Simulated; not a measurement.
# Doping TiRe2 in the C11b ordering with electrons and holes

Aim: follow the density of states, λ and the resistivity of TiRe2 in the C11b ordering as electrons are added or removed on a uniform background. The first relaxation steps of the session are not shown, so no cell shown is the starting entry, unless a step says so.

Main program and level: unnamed code; DFT PBEsol, scalar-relativistic, plane waves, PAW; PAW set soft_1.

The structure was built from a prototype and need not be the compound's stable phase.

### 1. The cell after earlier relaxation steps

The structure is tetragonal, space group I4/mmm (No. 139). Conventional cell: a = 3.071 Å, b = 3.071 Å, c = 9.325 Å, α = 90.00°, β = 90.00°, γ = 90.00°. Nearest to Ti lie 8 Re at 2.68 Å. Nearest to Re lie 4 Re at 2.66 Å and 4 Ti at 2.68 Å. Farther neighbours are not listed.

### 2. Relaxing tightly for phonons

Residual forces and stress shift phonon frequencies, so the cell is relaxed again, with tight thresholds and the mesh and smearing of this input. Earlier relaxation steps are not shown.

Contents of input.yaml:

```yaml
crystal:
  lattice:
    - [3.0708076001, 0.0, 1.6228e-06]
    - [0.0, 3.0708076001, 1.6228e-06]
    - [1.5354013361, 1.5354013361, 4.6626413734]
  atoms:
    - { symbol: Ti, position: [0.0, 0.0, 0.0] }
    - { symbol: Re, position: [0.6676338687, 0.6676338687, 0.6647322626] }
    - { symbol: Re, position: [0.3323661313, 0.3323661313, 0.3352677374] }
kpoints:
  mp_grid: { grid: [10, 10, 10] }
hamiltonian:
  xc: pbesol
  pseudopotentials: { kind: paw, paw: { folder: soft_1 }, xc_functional: pbe }
scf:
  occupations: { method: methfessel_paxton, width: 0.2 }
output:
  forces: true
  stress: true
  eigenvalues: true
relax:
  adjacent_minimum: "off"
  f_tol: 0.001
  max_steps: 60
  cell: { stress_tol: 0.01 }
```

On the command line:

```console
dft run input.yaml --threads 4 --pin off --max-ram 12288MiB --backend cpu --events-out ev --progress --plain --runs-dir out
```

Numbers of over 12 decimals in the logs are rounded to 6 here.

The log of the run:

```text
[the first part of the log is left out]
  E_paw        = -18169.420627  (= ΣΔE_a)
  E_vpaw       = -481.101753  (= ΣTr[D̂ρ^β])
  E_aug_tail   = 0.000039  (compensation charges beyond the density's cutoff)
  E_ewald      = -5018.482096
  E_core_change = 0.606038  (= ΣΔE_core)
  E_smearing   = -0.001509  (= −TS)
  E_closure    = -0.000000  (closes the sum)
  Σ components = -23951.657956   (vs F -23951.657956, Δ=0.00e0)
--- Forces (eV/Å), atoms counted from 1 ---
  atom   1  Ti     0.00000000     0.00000000     0.00000000
  atom   2  Re    -0.00000000    -0.00000000     0.00007655
  atom   3  Re     0.00000000     0.00000000    -0.00007655
  max |Σ_I F_I| component: 8.67e-19 eV/Å
--- Stress (GPa, compression-positive) ---
       -0.000445      -0.000000      -0.000000
       -0.000000      -0.000445      -0.000000
       -0.000000      -0.000000      -0.000398
  P = ⅓ Tr σ = -0.0004 GPa (-0.004 kbar)
--- Band table (eV; the first three rows and the last of 102) ---
  k-point 0: bands = ["-58.6589", "-58.5362", "-34.7857", "-20.7173", "-20.5789", "-20.5789", "-20.1861", "-20.1346", "-20.1346", "-11.2173", "-11.0624", "-11.0624", "12.3413", "16.2805", "16.4020", "17.9828", "18.1966", "19.9086", "19.9086", "20.1576", "21.9776", "21.9776", "23.1441", "23.1441", "23.5300", "23.6191"]
  k-point 1: bands = ["-58.6586", "-58.5365", "-34.7858", "-20.7106", "-20.5800", "-20.5800", "-20.1922", "-20.1334", "-20.1334", "-11.2192", "-11.0624", "-11.0624", "12.4350", "16.1972", "16.3100", "17.8544", "18.3607", "19.8782", "19.8782", "20.1917", "21.7974", "21.7974", "23.4108", "23.4505", "23.4505", "23.5313"]
  k-point 2: bands = ["-58.6577", "-58.5374", "-34.7860", "-20.6923", "-20.5831", "-20.5831", "-20.2091", "-20.1301", "-20.1301", "-11.2239", "-11.0623", "-11.0623", "12.7060", "16.0182", "16.0814", "17.4781", "18.7750", "19.7991", "19.7991", "20.2893", "21.5109", "21.5109", "23.0766", "23.0766", "23.6491", "24.0951"]
  k-point 101: bands = ["-58.5815", "-58.5782", "-34.7382", "-20.8832", "-20.8776", "-20.4567", "-20.3671", "-20.2388", "-20.2325", "-11.2629", "-11.2626", "-11.1909", "15.8855", "16.2600", "17.3964", "17.5034", "18.9418", "19.1267", "19.2582", "21.2948", "21.8209", "23.4247", "23.4806", "23.7592", "23.8176", "24.5415"]
--- Relaxed structure (3 steps of the walk, 2 accepted, 1 SCFs on fresh bases) ---
  F+E_penalty+E_count = -23951.65795606 eV   max|allowed force component| = 7.655e-5 eV/Å   (the final SCF, on the basis selected at the relaxed cell)
  cell:  # Å, volume = 43.9651 Å³
    - [3.071062, -4.2881600694024547e-13, 1.6229111892313535e-6]
    - [-4.2881600694025127e-13, 3.071062, 1.6229111892313645e-6]
    - [1.535528, 1.535528, 4.661561]
  atoms:
    - { symbol: Ti, position: [0, 0, 0] }
    - { symbol: Re, position: [0.667634, 0.667634, 0.664732] }
    - { symbol: Re, position: [0.332366, 0.332366, 0.335268] }
```

The job ended after 5.7 s (4 threads of Arm Neoverse V2, shared host; peak memory 0.5 GiB; 21 s of CPU time).

Little changed from the start: no atom moved by 0.005 Å and no cell edge by 0.1 %.

This step gave:

```
pressure          : -4.29e-4 GPa
volume per atom   : 14.66 Å³/atom
metallic on mesh  : yes
gap on the k-mesh : 0 eV
```

The largest force is now 7.7e-5 eV/Å and the largest stress component 4.4e-4 GPa, small enough for phonons.

### 3. Resistivity: q 2×2×2, k 8×8×8, scattering 12×12×12

Phonons, couplings and the Boltzmann equation in one run.

Contents of input.yaml:

```yaml
crystal:
  lattice:
    - [3.0710617149, 0.0, 1.6229e-06]
    - [0.0, 3.0710617149, 1.6229e-06]
    - [1.535528394, 1.535528394, 4.6615608333]
  atoms:
    - { symbol: Ti, position: [0.0, 0.0, 0.0] }
    - { symbol: Re, position: [0.6676341214, 0.6676341214, 0.6647317572] }
    - { symbol: Re, position: [0.3323658786, 0.3323658786, 0.3352682428] }
kpoints:
  mp_grid: { grid: [8, 8, 8] }
hamiltonian:
  xc: pbesol
  pseudopotentials: { kind: paw, paw: { folder: soft_1 }, xc_functional: pbe }
scf:
  occupations: { method: methfessel_paxton, width: 0.2 }
output:
  eigenvalues: true
phonons:
  method: dfpt
  qmesh: [2, 2, 2]
  temperatures: { t_max: 1000, t_step: 50 }
  qpath:
    path:
      - [[0.0, 0.0, 0.0], [0.5, 0.5, 0.5], [0.5, 0.5, 0.75], [0.5, 0.0, 0.5], [0.0, 0.0, 0.0], [0.0, 0.0, 0.5], [0.44574688, 0.0, 0.72287344]]
      - [[0.55425312, 0.0, 0.27712656], [0.0, 0.0, 0.0]]
      - [[0.5, 0.5, 0.5], [0.55425312, 0.44574688, 0.5]]
      - [[0.44574688, 0.44574688, 0.94574688], [0.0, 0.0, 0.5]]
    npoints: 10
  electrical_resistivity:
    mesh: [12, 12, 12]
    temperatures: [20.0, 50.0, 77.0, 100.0, 150.0, 200.0, 300.0, 400.0, 600.0, 800.0]
```

The log of the run:

```text
Warning: phonons: the dynamical matrix that this run interpolates holds no multipole term above the dipole-dipole one, and a site of this crystal is no centre of inversion, so its interpolated transverse optical and acoustic branches and sound speeds can stay off near Gamma, and the density of states and the thermodynamics with them. What a run solves at a wave vector of phonons.qpoints, Gamma apart, where the deck admits one, is free of this, and under fd what a larger phonons.supercell samples
[...]
Crystal: 3 atoms, lattice volume = 43.965 Å³
Basis set: ecut = 420 eV, 875 PW (Γ), exchange–correlation on 72×72×72 points (8 copies of the dense FFT grid, shifted against one another)
Bands: 26, of which v1, the nominal top of the filled ones, is band 21 counted from 1 (20 counted from 0)
Symmetry: 16 space group operations
k-points: 59 of 512
[...]
SCF iter   1: F=—  HF=-23953.583619 eV  |F-HF|=—  |Δ(HF+E_count)|=         —  Δρ=1.17e-1  dr2=1.32e1  ethr=3.10e-3  ⟨swp⟩=3.9  Hψ=5276  notcnv=0
[...]
SCF iter  10: F=-23951.665983 eV  HF=-23951.665983 eV  |F-HF|=7.28e-12  |Δ(HF+E_count)|=  4.00e-11  S|Δr|=    0.00e0  Δρ=9.23e-8  dr2=3.56e-12  ethr=1.00e-12  ⟨swp⟩=6.7  Hψ=6637  notcnv=0
SCF 1 converged in 10 iterations: F = -23951.665983 eV  dr2 = 3.56e-12
[...]
iter 1 solved again at ethr=1.78e-8 eV; its pass at ethr=3.10e-3 eV (dr2=7.49e-6 eV) is discarded
SCF iter   1: F=—  HF=-23951.665986 eV  |F-HF|=—  |Δ(HF+E_count)|=         —  Δρ=2.85e-7  dr2=3.32e-11  ethr=1.78e-8  ⟨swp⟩=3.2  Hψ=9998  notcnv=0
eigensolver tolerance schedule: the retry pair's looser diagonalisation over-reported the residual by 225327.13 of it (diagonalisation noise at an unbounded share of the residual, at the tolerance the schedule requests for it); recorded, not acted on — ethr = c·dr2/N_el stays at c = 1.0e-1
[...]
SCF iter   2: F=—  HF=-23951.665983 eV  |F-HF|=—  |Δ(HF+E_count)|=   2.18e-6  S|Δr|=    0.00e0  Δρ=1.20e-7  dr2=5.28e-12  ethr=1.00e-12  ⟨swp⟩=2.3  Hψ=6175  notcnv=0
SCF iter   3: F=-23951.665983 eV  HF=-23951.665983 eV  |F-HF|=3.64e-12  |Δ(HF+E_count)|=  7.28e-12  S|Δr|=    0.00e0  Δρ=7.94e-8  dr2=2.27e-12  ethr=1.00e-12  ⟨swp⟩=1.0  Hψ=3304  notcnv=0
SCF 2 converged in 3 iterations: F = -23951.665983 eV  dr2 = 2.27e-12
phonons: the bands overlap, so this run is a metal and interpolates without the dipole-dipole term. If the crystal is really an insulator or semiconductor, its LO-TO splitting is missing
NSCF: frozen V_eff on 59 k-points
[...]
DFPT response loops at q = (0, 0, 0) (fractional): preconditioner auto → Kerker (q_TF=auto, 2.708 Å⁻¹) (partly filled bands, converged f_vac=0.000); β = 1.00, the filter's whole step (`scf.mixing.beta` (0.50) is not read by the response loops under this deck's `scf.mixing.preconditioner`; to damp them name `kerker` or `kerker_dos`, under which they read `scf.mixing.beta`, and type it under 1.00, their step now; both keys bind the ground state too); Broyden in place of MSR1
[...]
SCF iter   1: F=—  HF=-23953.583619 eV  |F-HF|=—  |Δ(HF+E_count)|=         —  Δρ=1.17e-1  dr2=1.32e1  ethr=3.10e-3  ⟨swp⟩=3.9  Hψ=5276  notcnv=0
[...]
SCF iter  10: F=-23951.665983 eV  HF=-23951.665983 eV  |F-HF|=1.82e-11  |Δ(HF+E_count)|=  4.73e-11  S|Δr|=    0.00e0  Δρ=9.27e-8  dr2=3.59e-12  ethr=1.00e-12  ⟨swp⟩=3.0  Hψ=4047  notcnv=0
SCF 3 converged in 10 iterations: F = -23951.665983 eV  dr2 = 3.59e-12
[...]
SCF converged after 10 iterations
Stability not checked: this state was not tested for a lower state beside it, because cold or Methfessel-Paxton smearing, or corrected tetrahedra, fill the levels in a way that the test cannot read (fill_not_monotonic; see scf.lower_state_search)
Free energy (F): -23951.665983 eV
[...]
Internal energy: -23951.667853 eV  (E = F + TS)
E sigma→0 (E₀):  -23951.666451 eV
Entropy (-TS):   0.001869 eV (0.623 meV/atom)
Fermi energy:    21.726571 eV
Step filling:    the computed levels leave a gap of 0.0058 eV = 0.0 smearing widths at the electron count; against every level under it full and every level over it empty, smearing changes F+E_penalty+E_count by -1.505 meV and its σ→0 estimate by -1.972 meV
[...]
--- Band table (eV; the first three rows and the last of 59) ---
  k-point 0: bands = [... 17 lower, 19.9124, 19.9124, 20.1598, 21.9823, 21.9823, 23.1421, 23.1421, 23.5285, ... 1 higher]
  k-point 1: bands = [... 17 lower, 19.8659, 19.8659, 20.2128, 21.7274, 21.7274, 23.3440, 23.4226, 23.5926, ... 1 higher]
  k-point 2: bands = [... 17 lower, 19.7547, 19.7547, 20.3597, 21.3912, 21.3912, 22.8461, 22.8537, 23.6823, ... 1 higher]
  k-point 58: bands = [... 17 lower, 19.1883, 19.1883, 21.5560, 21.5560, 23.4411, 23.4706, 23.7634, 23.8217, ... 1 higher]
--- Phonons (Γ-DFPT): 4 representative perturbations + reference (Σ response iterations 16) ---
  ASR residual: 6.074e-5 → 0.000e0 eV/Å²; symmetrization residual: 2.388e-7 eV/Å²
  ASR residual per site (eV/Å²): 6.07e-5 1.25e-5 1.25e-5
  Γ frequencies (cm⁻¹): 0.00 0.00 0.00 160.32 160.32 223.87 246.54 246.54 320.25
--- Phonons (arbitrary-q DFPT): 4 irreducible q on the 2×2×2 mesh ---
  q = [0.0000, 0.0000, 0.0000] (star 1, of the zone-centre solve; hermiticity 2.26e-8, symmetrization 2.24e-9): -0.00 -0.00 0.00 160.32 160.32 223.87 246.54 246.54 320.25
  q = [0.0000, 0.0000, -0.5000] (star 1, 4 solved perturbations in 600 linear systems a pass and spin channel, the states on 260 of 512 k-point pairs; hermiticity 2.88e-5, symmetrization 1.22e-5): 91.08 91.08 128.40 137.55 137.55 188.05 239.94 239.94 303.20
[...]
sum rule: each row above includes the acoustic sum rule's correction from the zone centre's row sums; it moved no ω² by more than (0.59 cm⁻¹)²
  mesh force constants: q→R imaginary residual 1.38e-17; ASR residual 6.074e-5 → 0.000e0 eV/Å²; symmetrization residual 2.842e-14 eV/Å²
  interpolated dispersion: 94 rows × 9 modes
  density of states and harmonic sums: on the 22×22×14 q-mesh, interpolated from the force constants of a 2×2×2 supercell (no non-analytic term)
  largest difference from the sums on the solved wave vectors: F 7.35e-2 eV, S 1.06e-4 and C_V 3.23e-5 eV/K
  zero-point energy: 0.109898 eV/cell   skipped modes (ω ≤ 0): 3   left out of the sums: 4.92e-5 of the cell's modes: C_V's classical limit lies that fraction below 3 k_B per atom; for a crystal, a wire or a layer, F and S can be off by more, and a phonons.interpolated_qmesh denser along its periods is the remedy for the sampling
--- Electrical resistivity: potentials and phonons of a 2×2×2 supercell ---
  scattering by harmonic phonons alone, with no dipole-dipole term; scattering by other electrons, impurities, surfaces and spin disorder is left out, and so is spin–orbit coupling
  the resistivity is that of a variational response, whose dependence on the energy is improved iteratively
  at the Fermi level of each mesh (of a tensor a third of its trace):
           mesh   spin    states/(eV spin)  plasma energy (eV)         λ      λ_tr    ħω_log (meV)
       12×12×12                     0.8055              5.7916    0.3021    0.3079          21.460
          6×6×6                     0.7705              5.5086    0.2895    0.3023          21.487
          3×3×3                     0.9721              5.4572    0.3671    0.3792          22.312
  resistivity on the deck's mesh, µΩ·cm:
     T (K)       trace/3  mesh converged            xx            yy            zz    lowest order   relaxation time
     20.00     4.2399e-3              no     3.8823e-3     3.8823e-3     4.9551e-3       8.3090e-3         5.3119e-3
     50.00     2.6925e-1              no     2.4421e-1     2.4421e-1     3.1932e-1       3.7878e-1         2.7778e-1
     77.00      1.0080e0              no     9.0772e-1     9.0772e-1      1.2085e0        1.2171e0          1.0303e0
    100.00      1.8697e0              no      1.6778e0      1.6778e0      2.2534e0        2.1187e0          1.9017e0
    150.00      3.9784e0              no      3.5564e0      3.5564e0      4.8222e0        4.2423e0          4.0179e0
    200.00      6.0906e0              no      5.4354e0      5.4354e0      7.4011e0        6.3635e0          6.1319e0
    300.00      1.0117e1              no      9.0147e0      9.0147e0      1.2322e1        1.0462e1          1.0165e1
    400.00      1.3973e1              no      1.2442e1      1.2442e1      1.7036e1        1.4433e1          1.4033e1
    600.00      2.1428e1              no      1.9072e1      1.9072e1      2.6141e1        2.2197e1          2.1522e1
    800.00      2.8647e1              no      2.5505e1      2.5505e1      3.4930e1        2.9869e1          2.8794e1
  mean free path at 20 K (of a tensor a third of its trace): 37979 nm by what each carries, 22968 by the Fermi surface alone
[...]
Hall coefficient in a weak field at 50 K (a third of the trace): 2.174e-10 m³/C (as a tensor it moves by 32.7 % between the two finest meshes); by each state's relaxation time: 2.076e-10 m³/C; by a constant relaxation time: 9.577e-11 m³/C
[...]
the resistivity times a path that all electrons share, by the Fermi surface of the deck's mesh alone (a third of the trace): 9.686e-16 Ω·m²
  not converged in the mesh (λ; λ_tr; the resistivity at 20 K by 50.91 %; the resistivity at 50 K by 29.68 %; the resistivity at 77 K by 34.04 %; the resistivity at 100 K by 34.97 %; the resistivity at 150 K by 35.13 %; the resistivity at 200 K by 34.66 %; the resistivity at 300 K by 33.32 %; the resistivity at 400 K by 31.99 %; the resistivity at 600 K by 30.68 %; the resistivity at 800 K by 30.34 %): between neighb [...]
  vibrations of 8 cells: unjudged by the run; compare a larger repeat
  the changes of the potential over all sites missed a rigid shift's by 0.00 % (the site terms' by 0.01 %)
  between the force constants' wavevectors the phonons are obtained by Fourier interpolation alone: along a vector of fewer than three repeats the shortest translation of the supercell is 6.142 Å, and under 7.500 Å the phonon self-energy is left out by default: enlarge phonons.supercell (under dfpt, phonons.qmesh)
```

Run time: 3.3 min. Hardware: 4 threads; peak memory 1.2 GiB; 13 min of CPU time.

Reading the cycles: dr2 is the Hartree energy of the density residual (eV), the measure of convergence; HF is the Harris–Foulkes estimate of the energy, which meets the free energy F at convergence.

Numbers from this step:

```yaml
zero_point_energy: 0.1099 eV/cell
share_of_imaginary_modes_in_the_plain_interpolation_between_solved_wavevectors: 0
highest_frequency_solved_or_plainly_interpolated: 344.4 cm⁻¹
debye_temperature_second_moment: 391 K
resistivity_at_300_k: 10.12 μΩ cm, mean of the axes
coupling_constant_lambda: 0.3021
density_of_states_at_the_fermi_level: 0.8055 states/eV a spin and cell
log_mean_phonon_energy_omega_log: 21.46 meV
transport_coupling_constant_lambda_tr: 0.3023, 0.3023, 0.3192 (xx, yy, zz)
drude_plasma_energy: 6.022, 6.022, 5.3 eV (xx, yy, zz)
resistivity_times_mean_free_path: 9.199, 9.199, 10.66 × 10⁻¹⁶ Ω m² (xx, yy, zz)
second_moment_phonon_energy_omega: 24.69 meV, from the broadened α²F curve
```

Solved on the 2×2×2 mesh alone; all other wavevectors are interpolated. Phonon branches along the path, in cm⁻¹:

```tsv
point	branch 1	branch 2	branch 3	branch 4	branch 5	branch 6	branch 7	branch 8	branch 9
Γ	0	0	0	160	160	224	246	246	320
halfway	102	111	150	152	188	198	291	293	295
X	139	146	149	167	193	203	285	329	333
halfway	140	147	149	164	195	201	285	329	333
P	144	144	154	160	198	198	285	331	331
halfway	133	140	154	158	185	192	285	288	338
N	131	139	140	149	175	196	234	284	344
halfway	82	92	128	159	169	201	240	298	302
Γ	0	0	0	160	160	224	246	246	320
halfway	57	57	83	152	152	209	243	243	312
M	91	91	128	138	138	188	240	240	303
halfway	112	115	116	141	176	185	238	287	292
S	133	134	142	144	174	200	234	282	342
jump to S0	133	134	142	144	174	200	234	282	342
halfway	86	97	134	160	170	201	239	301	306
Γ	0	0	0	160	160	224	246	246	320
jump to X	139	146	149	167	193	203	285	329	333
halfway	139	147	149	166	193	202	285	328	333
R	140	148	148	166	192	200	285	327	332
jump to G	140	148	148	166	192	200	285	327	332
halfway	120	126	134	164	171	182	280	287	289
M	91	91	128	138	138	188	240	240	303
```

The phonon branches as a text plot (rows in cm⁻¹; labels by their first letter):

```
    337 |         ************                ****     *
    323 |**     ***** *       *   ****       *    *  *****
    308 |  *** **      **      ***    ****  *      **    ***    *
    294 |     ***             ***         ***    ***       *****
    280 |    *   *************             * ****   *  *******
    265 |   *             *      *        *          *       **
    251 |***                      ****               **       **
    237 |                  *******    ***************           *
    222 |**                       ****               **
    208 |  ***    **            **    *            **  *
    194 |     ******************       ****  ******    **      **
    179 |   **           *******           ****          ******
    165 |***    *********       *****     **   ****************
    151 |   ********************     ***       ****    ***** ****
    136 |    *  ***** ******** *        *********      ******  **
    122 |      **            ** *       ******* ** *       *** **
    108 |   * *               **       *  **     **           **
     93 |    *                 ***      ***         *          **
     79 |  ***                  *     **           *
     65 |   *                    **   *            ***
     50 |  *                     *   *              *
     36 | *                       ** *               **
     22 | *                        **                 *
      7 |*                          *
         Γ         X P      N       Γ   M     S|S    Γ|R|G      M
```

The Eliashberg function α²F has structure finer than the step of the table below, so its rows give means over 2 meV, whole bins alone (the curve runs from 0.167 to 42.5 meV). Peaks (meV: height): α²F 19.5: 0.360, 22.2: 0.171, 24.2: 0.245, 30.2: 0.243, 35.2: 0.342, 41.9: 0.125; α²F tr 19.5: 0.335, 24.2: 0.208, 30.2: 0.266, 35.2: 0.407, 41.9: 0.130.

The Eliashberg function α²F by phonon energy; means over each step:

```tsv
phonon energy (meV)	α²F	α²F tr
2	7.1e-5	1.7e-5
4	9.1e-4	4.1e-4
6	0.00344	0.00225
8	0.00813	0.00668
10	0.0158	0.0140
12	0.0311	0.0284
14	0.0635	0.0599
16	0.141	0.144
18	0.180	0.191
20	0.194	0.183
22	0.124	0.114
24	0.167	0.158
26	0.0345	0.0248
28	0.00673	0.00428
30	0.170	0.182
32	0.102	0.117
34	0.0772	0.0997
36	0.184	0.234
38	0.0803	0.101
40	0.0738	0.0817
```

Resistivity, by row:

```tsv
T (K)	ρ_xx (μΩ cm)	ρ_yy	ρ_zz	ρ by Ziman's lowest order, mean	ρ by relaxation times, mean	within 2 % of the coarser mesh
20	0.003882	0.003882	0.004955	0.008309	0.005312	no
50	0.2442	0.2442	0.3193	0.3788	0.2778	no
77	0.9077	0.9077	1.208	1.217	1.03	no
100	1.678	1.678	2.253	2.119	1.902	no
150	3.556	3.556	4.822	4.242	4.018	no
200	5.435	5.435	7.401	6.363	6.132	no
300	9.015	9.015	12.32	10.46	10.16	no
400	12.44	12.44	17.04	14.43	14.03	no
600	19.07	19.07	26.14	22.2	21.52	no
800	25.51	25.51	34.93	29.87	28.79	no
```

(Continued in part 2 of 4.)

[Logs are printed without paths, hosts, clocks, repeated set-up lines and the standing remarks that a program may print on its own settings, such as how far it seeks lower states.]

[Hosts, paths, dates, database ids (printed as entryN), source tags and the programs' standing remarks are cut or masked in the printed files.]
